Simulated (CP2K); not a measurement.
Consider propanal at its PBE geometry (Å).

```xyz
10

C    -1.1157   -0.2510   -0.2456
C     0.1134    0.5944    0.1220
C     1.3674   -0.2421    0.1807
O     2.3919   -0.0221   -0.4462
H    -1.2690   -1.0700    0.4716
H    -2.0223    0.3672   -0.2435
H    -1.0085   -0.6921   -1.2455
H     0.2693    1.4222   -0.5814
H    -0.0334    1.0261    1.1279
H     1.3068   -1.1326    0.8601
```

Method: CP2K XAS_TDP, all-electron GAPW, PBEh(45%), aug-cc-pVDZ, TDA, GW2X-corrected core level, no relativity.

Question: Where do the O K-edge lines lie, and how strong are they?

Leading lines: O4 531.42 eV. The leading line of an atom is its first one with 35 % of the strongest within 2.5 eV of its lowest line over the strength cut. Core ionisation energies at this level: O4 538.14 eV.

The first six lines of each atom with a strength over 0.0015:

| atom | energy (eV) | states | strength, one atom | above the computed threshold |
| --- | --- | --- | --- | --- |
| O4 (bonded to C) | 531.42 | 1 | 0.0460 |  |
|  | 538.11 | 1 | 0.0032 |  |
|  | 539.42 | 1 | 0.0022 | yes |
|  | 540.08 | 1 | 0.0056 | yes |
|  | 540.21 | 1 | 0.0018 | yes |
|  | 540.38 | 1 | 0.0044 | yes |

Lines are vertical, at one geometry, with no vibrational structure. GW2X ionisation energies and lines can be off by 1 to 2 eV either way, and a good line position may hide errors that cancel. These values hold no scalar relativity, about 0.4 eV for O 1s. Rydberg lines, and the discretised continuum above threshold, depend on the basis and the box.

Cost of the run (CP2K, core-level spectrum, PBEh(45%), all-electron, C3H6O, 10 atoms, basis aug-cc-pVDZ): 16 s of wall time on 2 threads of Arm Neoverse V1, shared host.

[Banner, clock and machine lines of the logs are left out without a mark of their own.]

[Logs are printed without paths, hosts, clocks, repeated set-up lines and the standing remarks that a program may print on its own settings, such as how far it seeks lower states.]

[Hosts, paths, dates, database ids (printed as entryN), source tags and the programs' standing remarks are cut or masked in the printed files.]
